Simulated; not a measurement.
# puckered GeS 3 layers, AB: gap against applied field, fitted and tested on a withheld row

System: puckered GeS 3 layers, AB, 6 Ge and 6 S in the cell. Cell as run: a = 3.982, b = 3.701, c = 30.817 Å, angles 90.0, 90.0, 90.0°, 12 atoms. From the study “3-layer puckered GeS (AB) in a perpendicular field”.

Method: plane-wave DFT, LDA, built-in PAW; response to a field along the normal, atoms held. The program's warnings: xc potential rough in thin density. Semilocal functionals give gaps that are too small, and excitons are not included. The field series itself is without spin-orbit coupling.

The smaller of the gaps on the path and on the k-mesh, counted as 0 under 0.03 eV.

Computed values, one withheld:

| applied field (V/Å) | gap (eV) |
| --- | --- |
| -0.3 | 0.7909 |
| -0.1 | 0.8458 |
| 0 | 0.8544 |
| 0.1 | ? |
| 0.5 | 0.7071 |

What gap should the row at applied field = 0.1 V/Å hold? Fit a suitable law to the other rows.

**Law.** A field shifts band edges to first order where they sit on different layers and to second order through mixing, so the gap is fitted as a parabola in the field. In symbols, E_g = c0 + c1 F + c2 F², with gap in eV.

**Fit.** Least squares on 4 rows gives c0 = 0.854358, c1 = 0.02179 and c2 = -0.6326.

| applied field (V/Å) | computed | fit | computed − fit |
| --- | --- | --- | --- |
| -0.3 | 0.7909 | 0.79089 | 0.00001 |
| -0.1 | 0.8458 | 0.84585 | -0.00005 |
| 0 | 0.8544 | 0.85436 | 0.00004 |
| 0.5 | 0.7071 | 0.70710 | 0.00000 |

The linear term is 0.0218 eV per V/Å and the quadratic one -0.633 eV per (V/Å)².

**Prediction.** At applied field = 0.1 V/Å the law predicts 0.85021 eV. The computed value is 0.8458 eV, 0.00441 below the prediction (0.5 % of it). The row lies between fitted rows, so this is an interpolation.

So the prediction fails: the law follows the fitted rows but not this one.

Wall times in the study that this comes from, which may hold more runs than are used here (LDA, GeS, 12 atoms, k-mesh 10×12×1, cutoff 420 eV), all on 4 threads of Intel Xeon Platinum 8559C (Emerald Rapids), shared host:

| run | runs | wall time |
| --- | --- | --- |
| SCF, bands and DOS | 2 | 65 to 70 s each |
| SCF and bands | 3 | 44 to 48 s each |

[Hosts, paths, dates, database ids (printed as entryN), source tags and the programs' standing remarks are cut or masked in the printed files.]

[Maps of the electrostatic potential energy from the program leave out the sawtooth potential of an applied field or a dipole correction, so their vacuum need not be flat; planar profiles and work functions include it.]
